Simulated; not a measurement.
# Simulated STM of CH3 on Al(111), hcp site

Wanted: filled- and empty-state images of CH3 on Al(111), hcp site.

Method: plane-wave DFT, PBE-D3(BJ), built-in PAW, in the first sound run; inputs show where later runs differ.

### Step 1. The structure

The cell holds 31 atoms: 27 Al, 1 C and 3 H. Its edges and angles: a = 8.591 Å, b = 8.591 Å, c = 23.127 Å, α = 90.0°, β = 90.0°, γ = 60.0°. Vacuum lies along c.

### Step 2. Relaxing the slab

The structure is relaxed first, because levels and dipoles at a surface follow the positions of the outer atoms.

Contents of input.yaml:

```yaml
crystal:
  lattice:
    - [8.5913473914, 0.0, 0.0]
    - [4.2956736957, 7.4403250937, 0.0]
    - [0.0, 0.0, 23.1265371804]
  atoms:
    - { symbol: Al, position: [0.11111111, 0.11111111, 0.367543136] }
    - { symbol: Al, position: [0.11111111, 0.44444444, 0.367543136] }
    - { symbol: Al, position: [0.11111111, 0.77777778, 0.367543136] }
    - { symbol: Al, position: [0.44444444, 0.11111111, 0.367543136] }
    - { symbol: Al, position: [0.44444444, 0.44444444, 0.367543136] }
    - { symbol: Al, position: [0.44444444, 0.77777778, 0.367543136] }
    - { symbol: Al, position: [0.77777778, 0.11111111, 0.367543136] }
    - { symbol: Al, position: [0.77777778, 0.44444444, 0.367543136] }
    - { symbol: Al, position: [0.77777778, 0.77777778, 0.367543136] }
    - { symbol: Al, position: [0.22222222, 0.22222222, 0.4686507325] }
    - { symbol: Al, position: [0.22222222, 0.55555556, 0.4686507325] }
    - { symbol: Al, position: [0.22222222, 0.88888889, 0.4686507325] }
    - { symbol: Al, position: [0.55555556, 0.22222222, 0.4686507325] }
    - { symbol: Al, position: [0.55555556, 0.55555556, 0.4686507325] }
    - { symbol: Al, position: [0.55555556, 0.88888889, 0.4686507325] }
    - { symbol: Al, position: [0.88888889, 0.22222222, 0.4686507325] }
    - { symbol: Al, position: [0.88888889, 0.55555556, 0.4686507325] }
    - { symbol: Al, position: [0.88888889, 0.88888889, 0.4686507325] }
    - { symbol: Al, position: [0.0, 0.0, 0.569758329] }
    - { symbol: Al, position: [0.0, 0.33333333, 0.569758329] }
    - { symbol: Al, position: [0.0, 0.66666667, 0.569758329] }
    - { symbol: Al, position: [0.33333333, 0.0, 0.569758329] }
    - { symbol: Al, position: [0.33333333, 0.33333333, 0.569758329] }
    - { symbol: Al, position: [0.33333333, 0.66666667, 0.569758329] }
    - { symbol: Al, position: [0.66666667, 0.0, 0.569758329] }
    - { symbol: Al, position: [0.66666667, 0.33333333, 0.569758329] }
    - { symbol: Al, position: [0.66666667, 0.66666667, 0.569758329] }
    - { symbol: C, position: [0.2222222222, 0.2222222222, 0.632456864] }
    - { symbol: H, position: [0.3671429655, 0.1518731355, 0.632456864] }
    - { symbol: H, position: [0.1518731345, 0.1476506192, 0.632456864] }
    - { symbol: H, position: [0.1476505667, 0.3671429119, 0.632456864] }
kpoints:
  mp_grid: { grid: [4, 4, 1] }
hamiltonian:
  xc: pbe
  dispersion: d3bj
scf:
  occupations: { method: fermi_dirac, width: 0.1 }
  convergence: { dr2_threshold: 1.0e-08 }
efield:
  axis: 3
  dipole_correction: true
  ramp_position: 0.97
  ramp_width: 0.06
relax:
  f_tol: 0.015
  max_steps: 90
  constraints: [{ sites: [0, 1, 2, 3, 4, 5, 6, 7, 8] }]
output:
  write_potential: true
  write_density: true
  volumetric_format: npy
```

Command:

```bash
$ dft run input.yaml --threads 4 --pin off --max-ram 6144MiB --backend cpu --events-out ev --progress --plain --runs-dir out
```

Numbers of over 12 decimals in the logs are rounded to 6 here.

The log of the run:

```text
Engine: dft, aarch64-unknown-linux-gnu
Pseudopotentials: kind: paw
Pseudopotential: Al, paw, valence charge 3, recommended cutoff 420 eV (normal), Al.paw
Pseudopotential: C, paw, valence charge 4, recommended cutoff 420 eV (normal), C.paw
Pseudopotential: H, paw, valence charge 1, recommended cutoff 420 eV (normal), H.paw
Functional definition: PBE
  parameter kappa = 0.804
  parameter beta = 0.066725
  exchange = pbe_x(kappa = kappa, mu = beta*pi^2/3)
  correlation = pbe_c(beta = beta)
Crystal: 31 atoms, lattice volume = 1478.304 Å³
Basis set: ecut = 420 eV, 28895 PW (Γ), exchange–correlation on 120×120×320 points (8 copies of the dense FFT grid, shifted against one another)
Bands: 75, of which v1, the nominal top of the filled ones, is band 44 counted from 1 (43 counted from 0)
Symmetry: 3 space group operations
Space group: P3 (ITA 143), of the structure as read, at distance tolerance 1.1e-4 Å
k-points: 4 of 16 (time reversal used)
Non-local potential: Al, projectors of the file, l = 0: 2, l = 1: 2, l = 2: 1
Non-local potential: C, projectors of the file, l = 0: 2, l = 1: 2, l = 2: 1
Non-local potential: H, projectors of the file, l = 0: 2, l = 1: 1
PAW form: soft (Blöchl's): semilocal exchange-correlation on the pseudo side does not see the compensation charge
PAW one-centre angular grid: Al, 110 points (default); XC on 64 Gauss nodes
PAW one-centre angular grid: C, 110 points (default); XC on 64 Gauss nodes
PAW one-centre angular grid: H, 110 points (default); XC on 64 Gauss nodes
Initial density: superposition of atomic densities (neutral atoms: chi_scale 0, normalization atom), corrected by the library's trained network
Initial wavefunctions: pseudopotential atomic-orbital guess
Functional: x = pbe(κ = 0.804, μ = 0.219515), c = pbe(β = 0.066725)
SCF iter   1: F=—  HF=-14808.801303 eV  |F-HF|=—  |Δ(HF+E_count)|=         —  Δρ=2.89e-3  dr2=6.68e-1  ethr=1.77e-3  p=0.029 e·Å  D=3.54e-3 V/Å  ΔV_dip=-0.08 eV  dr2_dipole=4.86e-2  V_vac-E_F(+/−)=3.93/4.01 eV  ⟨swp⟩=10.2  Hψ=1938  notcnv=0  defer=7
efield: sawtooth ramp at fractional position 0.9700 (set: `efield.ramp_position`, or a place that a band, a saddle search or an elastic batch's reference lends), width 0.0600; the density the first Hamiltonian is built on has a dipole p = 0.029 e·Å; the dipole correction subtracts the counter field D = 3.54e-3 V/Å, which shifts the + side's vacuum level by -0.08 eV against the − side's; the planar-averaged density in the ramp window peaks in size at 1.0e-5 e/Å³
preconditioner: auto → LDOS  [metal: Δε(μ)=0.083 eV  Ē_g=6.513 eV  σ=0.100 eV  W_gap=0.20  n_scr=126 (ndim 8)  ℏωp=9.0 eV  f_vac=0.566  D(μ)=11.05/eV (n_scr^D=38)  β→1.0]
SCF iter   2: F=—  HF=-14808.722127 eV  |F-HF|=—  |Δ(HF+E_count)|=   7.92e-2  Δρ=1.38e-3  dr2=7.57e-2  ethr=7.59e-4  p=0.019 e·Å  D=2.28e-3 V/Å  ΔV_dip=-0.05 eV  dr2_dipole=2.28e-3  V_vac-E_F(+/−)=3.79/3.84 eV  ⟨swp⟩=5.0  Hψ=709  notcnv=0  defer=16
SCF iter   3: F=—  HF=-14808.712905 eV  |F-HF|=—  |Δ(HF+E_count)|=   9.22e-3  Δρ=2.98e-4  dr2=5.90e-3  ethr=8.60e-5  p=0.019 e·Å  D=2.31e-3 V/Å  ΔV_dip=-0.05 eV  dr2_dipole=9.05e-5  V_vac-E_F(+/−)=3.83/3.88 eV  ⟨swp⟩=2.5  Hψ=567  notcnv=0  defer=15
SCF iter   4: F=—  HF=-14808.712356 eV  |F-HF|=—  |Δ(HF+E_count)|=   5.49e-4  Δρ=5.84e-5  dr2=1.51e-4  ethr=6.70e-6  p=0.019 e·Å  D=2.28e-3 V/Å  ΔV_dip=-0.05 eV  dr2_dipole=2.29e-6  V_vac-E_F(+/−)=3.82/3.87 eV  ⟨swp⟩=2.0  Hψ=481  notcnv=0  defer=15
SCF iter   5: F=—  HF=-14808.712380 eV  |F-HF|=—  |Δ(HF+E_count)|=   2.41e-5  Δρ=1.56e-5  dr2=6.72e-6  ethr=1.71e-7  p=0.018 e·Å  D=2.17e-3 V/Å  ΔV_dip=-0.05 eV  dr2_dipole=5.70e-9  V_vac-E_F(+/−)=3.82/3.87 eV  ⟨swp⟩=3.8  Hψ=547  notcnv=0  defer=15
SCF iter   6: F=—  HF=-14808.712314 eV  |F-HF|=—  |Δ(HF+E_count)|=   6.62e-5  Δρ=4.14e-6  dr2=4.97e-7  ethr=7.64e-9  p=0.018 e·Å  D=2.19e-3 V/Å  ΔV_dip=-0.05 eV  dr2_dipole=2.85e-8  V_vac-E_F(+/−)=3.82/3.87 eV  ⟨swp⟩=2.0  Hψ=459  notcnv=0  defer=15
SCF iter   7: F=—  HF=-14808.712315 eV  |F-HF|=—  |Δ(HF+E_count)|=   9.03e-7  Δρ=1.03e-6  dr2=3.94e-8  ethr=5.65e-10  p=0.018 e·Å  D=2.18e-3 V/Å  ΔV_dip=-0.05 eV  dr2_dipole=2.60e-10  V_vac-E_F(+/−)=3.82/3.87 eV  ⟨swp⟩=2.8  Hψ=502  notcnv=0  defer=15
SCF iter   8: F=-14808.712315 eV  HF=-14808.712315 eV  |F-HF|=2.61e-8  |Δ(HF+E_count)|=   7.20e-8  Δρ=2.93e-7  dr2=2.03e-9  ethr=1.14e-11  p=0.018 e·Å  D=2.18e-3 V/Å  ΔV_dip=-0.05 eV  dr2_dipole=4.37e-11  V_vac-E_F(+/−)=3.82/3.87 eV  ⟨swp⟩=10.2  Hψ=1915  notcnv=0
SCF 1 converged in 8 iterations: F = -14808.712315 eV  dr2 = 2.03e-9
  greatest PAW one-centre occupation: 0.672 electrons in one spin orbital (limit 2), on the C atom at site 27 (counted from 0), in its partial waves of l = 0
relax step   1: F+E_penalty+E_count = -14808.71231519 eV  Δ(F+E_penalty+E_count) = +0.000e0 eV  max|allowed force component| = 1.544e0 eV/Å  Δτ_max = 0.0000 Å  (8 SCF iters, accepted)
Initial density: handed on by an earlier stage of this run
Initial wavefunctions: those handed on with the density
iter 1 solved again at ethr=5.95e-4 eV; its pass at ethr=3.10e-3 eV (dr2=5.23e-1 eV) is discarded
SCF iter   1: F=—  HF=-14810.100450 eV  |F-HF|=—  |Δ(HF+E_count)|=         —  Δρ=4.90e-3  dr2=5.28e-1  ethr=5.95e-4  p=0.018 e·Å  D=2.18e-3 V/Å  ΔV_dip=-0.05 eV  dr2_dipole=5.39e-2  V_vac-E_F(+/−)=3.83/3.89 eV  ⟨swp⟩=1.5  Hψ=1375  notcnv=0  defer=14
efield: sawtooth ramp at fractional position 0.9700 (set: `efield.ramp_position`, or a place that a band, a saddle search or an elastic batch's reference lends), width 0.0600; the density the first Hamiltonian is built on has a dipole p = 0.018 e·Å; the dipole correction subtracts the counter field D = 2.18e-3 V/Å, which shifts the + side's vacuum level by -0.05 eV against the − side's; the planar-averaged density in the ramp window peaks in size at 5.1e-7 e/Å³
preconditioner: auto → LDOS  [metal: Δε(μ)=0.047 eV  Ē_g=6.487 eV  σ=0.100 eV  W_gap=0.12  n_scr=126 (ndim 8)  ℏωp=9.0 eV  f_vac=0.571  D(μ)=10.94/eV (n_scr^D=38)  β→1.0]
SCF iter   2: F=—  HF=-14810.063631 eV  |F-HF|=—  |Δ(HF+E_count)|=   3.68e-2  Δρ=1.75e-3  dr2=9.11e-2  ethr=5.95e-4  p=0.084 e·Å  D=1.03e-2 V/Å  ΔV_dip=-0.24 eV  dr2_dipole=2.65e-4  V_vac-E_F(+/−)=3.65/3.88 eV  ⟨swp⟩=4.2  Hψ=601  notcnv=0  defer=15
SCF iter   3: F=—  HF=-14810.049416 eV  |F-HF|=—  |Δ(HF+E_count)|=   1.42e-2  Δρ=3.65e-4  dr2=5.50e-3  ethr=1.04e-4  p=0.076 e·Å  D=9.25e-3 V/Å  ΔV_dip=-0.21 eV  dr2_dipole=8.38e-5  V_vac-E_F(+/−)=3.68/3.89 eV  ⟨swp⟩=3.0  Hψ=616  notcnv=0  defer=14
[...]
SCF iter   3: F=—  HF=-14810.983580 eV  |F-HF|=—  |Δ(HF+E_count)|=   8.47e-6  Δρ=1.64e-5  dr2=1.36e-5  ethr=1.22e-7  p=0.106 e·Å  D=1.30e-2 V/Å  ΔV_dip=-0.30 eV  dr2_dipole=5.38e-8  V_vac-E_F(+/−)=3.64/3.94 eV  ⟨swp⟩=2.0  Hψ=471  notcnv=0  defer=18
SCF iter   4: F=—  HF=-14810.983271 eV  |F-HF|=—  |Δ(HF+E_count)|=   3.09e-4  Δρ=4.19e-6  dr2=6.62e-7  ethr=1.55e-8  p=0.107 e·Å  D=1.30e-2 V/Å  ΔV_dip=-0.30 eV  dr2_dipole=9.92e-9  V_vac-E_F(+/−)=3.64/3.94 eV  ⟨swp⟩=2.0  Hψ=478  notcnv=0  defer=18
SCF iter   5: F=—  HF=-14810.983145 eV  |F-HF|=—  |Δ(HF+E_count)|=   1.26e-4  Δρ=1.55e-6  dr2=5.24e-8  ethr=7.52e-10  p=0.107 e·Å  D=1.30e-2 V/Å  ΔV_dip=-0.30 eV  dr2_dipole=9.54e-11  V_vac-E_F(+/−)=3.64/3.94 eV  ⟨swp⟩=2.0  Hψ=465  notcnv=0  defer=18
SCF iter   6: F=-14810.983145 eV  HF=-14810.983145 eV  |F-HF|=1.33e-8  |Δ(HF+E_count)|=   8.47e-8  Δρ=2.66e-7  dr2=1.83e-9  ethr=1.14e-11  p=0.107 e·Å  D=1.30e-2 V/Å  ΔV_dip=-0.30 eV  dr2_dipole=2.25e-11  V_vac-E_F(+/−)=3.64/3.94 eV  ⟨swp⟩=10.0  Hψ=1897  notcnv=0
SCF 13 converged in 6 iterations: F = -14810.983145 eV  dr2 = 1.83e-9
relax step  13: F+E_penalty+E_count = -14810.98314547 eV  Δ(F+E_penalty+E_count) = -1.859e-3 eV  max|allowed force component| = 1.921e-3 eV/Å  Δτ_max = 0.0156 Å  (6 SCF iters, accepted)
NSCF: frozen V_eff on 4 k-points
the band table was solved once a step of the walk had ended and its energy, with any forces and stress, was formed, with the checks that follow a solve (2306 applications of the Hamiltonian). They found nothing against the state; the energy, forces and stress were not computed again (output.eigenvalues in the input reference)
WARN: The output density's exchange-correlation potential varies sharply where the density is thin. Do not read a vacuum level from v_tot or v_xc, or from such a field of the output density. On a cell that repeats whose density bears no net charge and no dipole along the vacuum's axis use v_es (v_loc + v_h of the components); under efield.dipole_correction with no amplitude use v_es + v_field, which holds any externa [...]
SCF converged after 6 iterations
Free energy (F): -14810.983145 eV
Harris-Foulkes:  -14810.983145 eV  (|F-HF|=1.33e-8)
Internal energy: -14810.576766 eV  (E = F + TS)
E sigma→0 (E₀):  -14810.779956 eV
Entropy (-TS):   -0.406379 eV (-13.109 meV/atom)
Fermi energy:    -0.105483 eV
Dipole field:    D = 0.013043 V/Å  (p = 0.106555 e·Å, saw-weighted, corrected)
Work function:   Φ+ = 3.6432 eV   Φ− = 3.9448 eV
Levels:          The Fermi level and band energies are counted from a zero that moves with the ramp; work functions are not
--- Per-component energies (eV) ---
  E_band       = -400.568508
  E_kinetic    = 719.853270
  E_local      = -19093.346692  (includes V_loc(G=0)·N_el)
  E_nonlocal   = 314.771604
  E_hartree    = 9309.412203
  E_xc         = -1131.570764
  E_vxc        = -854.041955  (∫ρ·V_xc dr)
  E_paw        = -12718.322980  (= ΣΔE_a)
  E_vpaw       = -107.121395  (= ΣTr[D̂ρ^β])
  E_aug_tail   = -0.004072  (compensation charges beyond the density's cutoff)
  E_efield     = 0.000695  (sawtooth field / dipole correction)
  E_vefield    = 0.496389  (∫n·V_field dr)
  E_ewald      = 7795.102303
  E_disp       = -6.472333  (pairwise vdW)
  E_smearing   = -0.406379  (= −TS)
  E_closure    = -0.000000  (closes the sum)
  Σ components = -14810.983145   (vs F -14810.983145, Δ=0.00e0)
--- Forces (eV/Å), atoms counted from 1 ---
  atom   1  Al     0.02572875     0.01484714     0.03459794
  atom   2  Al    -0.00000637    -0.02970532     0.03459794
  atom   3  Al     0.01324110    -0.00769404    -0.02494504
  atom   4  Al    -0.02572238     0.01485818     0.03459794
  atom   5  Al     0.01525498     0.00888714    -0.01091610
  atom   6  Al     0.00006900    -0.01765478    -0.01091610
  atom   7  Al     0.00004268     0.01531415    -0.02494504
  atom   8  Al    -0.01532399     0.00876763    -0.01091610
  atom   9  Al    -0.01328378    -0.00762011    -0.02494504
  atom  10  Al    -0.00000000     0.00000000     0.00192067
  atom  11  Al     0.00040213    -0.00041804     0.00065784
  atom  12  Al     0.00056434    -0.00015853     0.00058631
  atom  13  Al    -0.00014488     0.00056799     0.00058631
  atom  14  Al    -0.00000000     0.00000000    -0.00032105
  atom  15  Al    -0.00056310    -0.00013924     0.00065784
  atom  16  Al     0.00016097     0.00055728     0.00065784
  atom  17  Al    -0.00041946    -0.00040947     0.00058631
  atom  18  Al     0.00000000    -0.00000000     0.00012754
  atom  19  Al     0.00065598     0.00030100    -0.00019201
  atom  20  Al    -0.00004900    -0.00026757     0.00036438
  atom  21  Al    -0.00006732    -0.00071859    -0.00019201
  atom  22  Al     0.00025622     0.00009135     0.00036438
  atom  23  Al    -0.00020722     0.00017622     0.00036438
  atom  24  Al     0.00013290     0.00006250    -0.00009250
  atom  25  Al    -0.00058866     0.00041760    -0.00019201
  atom  26  Al    -0.00012058     0.00008384    -0.00009250
  atom  27  Al    -0.00001232    -0.00014635    -0.00009250
  atom  28  C     -0.00000000     0.00000000     0.00051713
  atom  29  H      0.00088650     0.00113428    -0.00080283
  atom  30  H      0.00053906    -0.00133488    -0.00080283
  atom  31  H     -0.00142557     0.00020060    -0.00080283
  max |Σ_I F_I| component: 1.83e-5 eV/Å
--- Band table (eV) ---
  k-point 0: bands = [... 40 lower, -0.7658, -0.6813, -0.6813, -0.4060, -0.2764, -0.2764, -0.2642, -0.1638, ... 27 higher]
  k-point 1: bands = [... 40 lower, -0.9911, -0.9858, -0.4926, -0.1519, -0.0383, 0.1305, 0.1466, 0.2978, ... 27 higher]
  k-point 2: bands = [... 40 lower, -0.5535, -0.5310, -0.5061, -0.4478, -0.4065, 0.1342, 1.0129, 1.0534, ... 27 higher]
  k-point 3: bands = [... 40 lower, -0.4036, -0.2832, -0.1249, -0.0244, 0.1364, 0.2337, 0.3992, 0.6861, ... 27 higher]
--- Relaxed structure (13 steps of the walk, 13 accepted, 0 SCFs on fresh bases) ---
  F+E_penalty+E_count = -14810.98314547 eV   max|allowed force component| = 1.921e-3 eV/Å
  atoms:
    - { symbol: Al, position: [0.111111, 0.111111, 0.367543136] }
    - { symbol: Al, position: [0.111111, 0.444444, 0.367543136] }
    - { symbol: Al, position: [0.111111, 0.777778, 0.367543136] }
    - { symbol: Al, position: [0.444444, 0.111111, 0.367543136] }
    - { symbol: Al, position: [0.444444, 0.444444, 0.367543136] }
    - { symbol: Al, position: [0.444444, 0.777778, 0.367543136] }
    - { symbol: Al, position: [0.777778, 0.111111, 0.367543136] }
    - { symbol: Al, position: [0.777778, 0.444444, 0.367543136] }
    - { symbol: Al, position: [0.777778, 0.777778, 0.367543136] }
    - { symbol: Al, position: [0.222222, 0.222222, 0.468828] }
    - { symbol: Al, position: [0.223153, 0.555496, 0.465786] }
    - { symbol: Al, position: [0.223142, 0.888030, 0.465786] }
    - { symbol: Al, position: [0.555494, 0.223142, 0.465786] }
    - { symbol: Al, position: [0.555556, 0.555556, 0.466296] }
    - { symbol: Al, position: [0.555496, 0.888018, 0.465786] }
    - { symbol: Al, position: [0.888018, 0.223153, 0.465786] }
    - { symbol: Al, position: [0.888030, 0.555494, 0.465786] }
    - { symbol: Al, position: [0.888889, 0.888889, 0.466420] }
    - { symbol: Al, position: [0.000967922, 0.00100106, 0.563548] }
    - { symbol: Al, position: [0.00261318, 0.332045, 0.566380] }
    - { symbol: Al, position: [0.00100106, 0.664698, 0.563548] }
    - { symbol: Al, position: [0.332008, 0.00261318, 0.566380] }
    - { symbol: Al, position: [0.332045, 0.332008, 0.566380] }
    - { symbol: Al, position: [0.333273, 0.666698, 0.564959] }
    - { symbol: Al, position: [0.664698, 0.000967922, 0.563548] }
    - { symbol: Al, position: [0.666696, 0.333273, 0.564959] }
    - { symbol: Al, position: [0.666698, 0.666696, 0.564959] }
    - { symbol: C, position: [0.222222, 0.222222, 0.648096] }
    - { symbol: H, position: [0.291096, 0.290250, 0.666710] }
    - { symbol: H, position: [0.290250, 0.085321, 0.666710] }
    - { symbol: H, position: [0.085321, 0.291096, 0.666710] }
```

It took 2.2 min on 4 threads of Arm Neoverse V2, shared host; peak memory 2.3 GiB.

Relaxation path:

```
step  energy less that of the first step (eV)  largest force component (eV/Å)
   1                                   0.0000                          1.5435
   2                                  -1.3363                          0.7757
   3                                  -1.8113                          1.5019
   4                                  -2.0446                          0.6169
   5                                  -2.1518                          0.0845
   6                                  -2.1706                          0.0367
   7                                  -2.1812                          0.0446
   8                                  -2.1897                          0.4006
   9                                  -2.2255                          0.2742
  10                                  -2.2551                          0.0716
  11                                  -2.2672                          0.1403
  12                                  -2.2690                          0.0959
  13                                  -2.2708                          0.0019
```

The run keeps the 3 symmetry operations that it works with, so distortions that break them were not tested.

The atoms that moved most (Å):

```
atom      dx      dy      dz  length
 H29  -0.059   1.030   0.792   1.300
 H30   0.921  -0.464   0.792   1.300
 H31  -0.862  -0.566   0.792   1.300
 C28   0.000   0.000   0.362   0.362
Al25  -0.013   0.007  -0.144   0.144
Al21   0.000  -0.015  -0.144   0.144
Al19   0.013   0.007  -0.144   0.144
Al26   0.000   0.000  -0.111   0.111
```

This step gave:

| Quantity | Value |
| --- | --- |
| energy at zero smearing | -14810.7800 eV |
| work function, upper face | 3.643 eV |
| work function, lower face | 3.945 eV |
| dipole along the normal | 0.1066 e·Å |
| step between the vacuum levels | -0.3016 eV |

The relaxation took 13 steps and lowered the energy by 2.3 eV; the largest force on the free atoms ends at 0.0019 eV/Å.

The work function of the upper face is 3.64 eV.

(Continued in part 2 of 3.)

[Logs are printed without paths, hosts, clocks, repeated set-up lines and the standing remarks that a program may print on its own settings, such as how far it seeks lower states.]

[Hosts, paths, dates, database ids (printed as entryN), source tags and the programs' standing remarks are cut or masked in the printed files.]
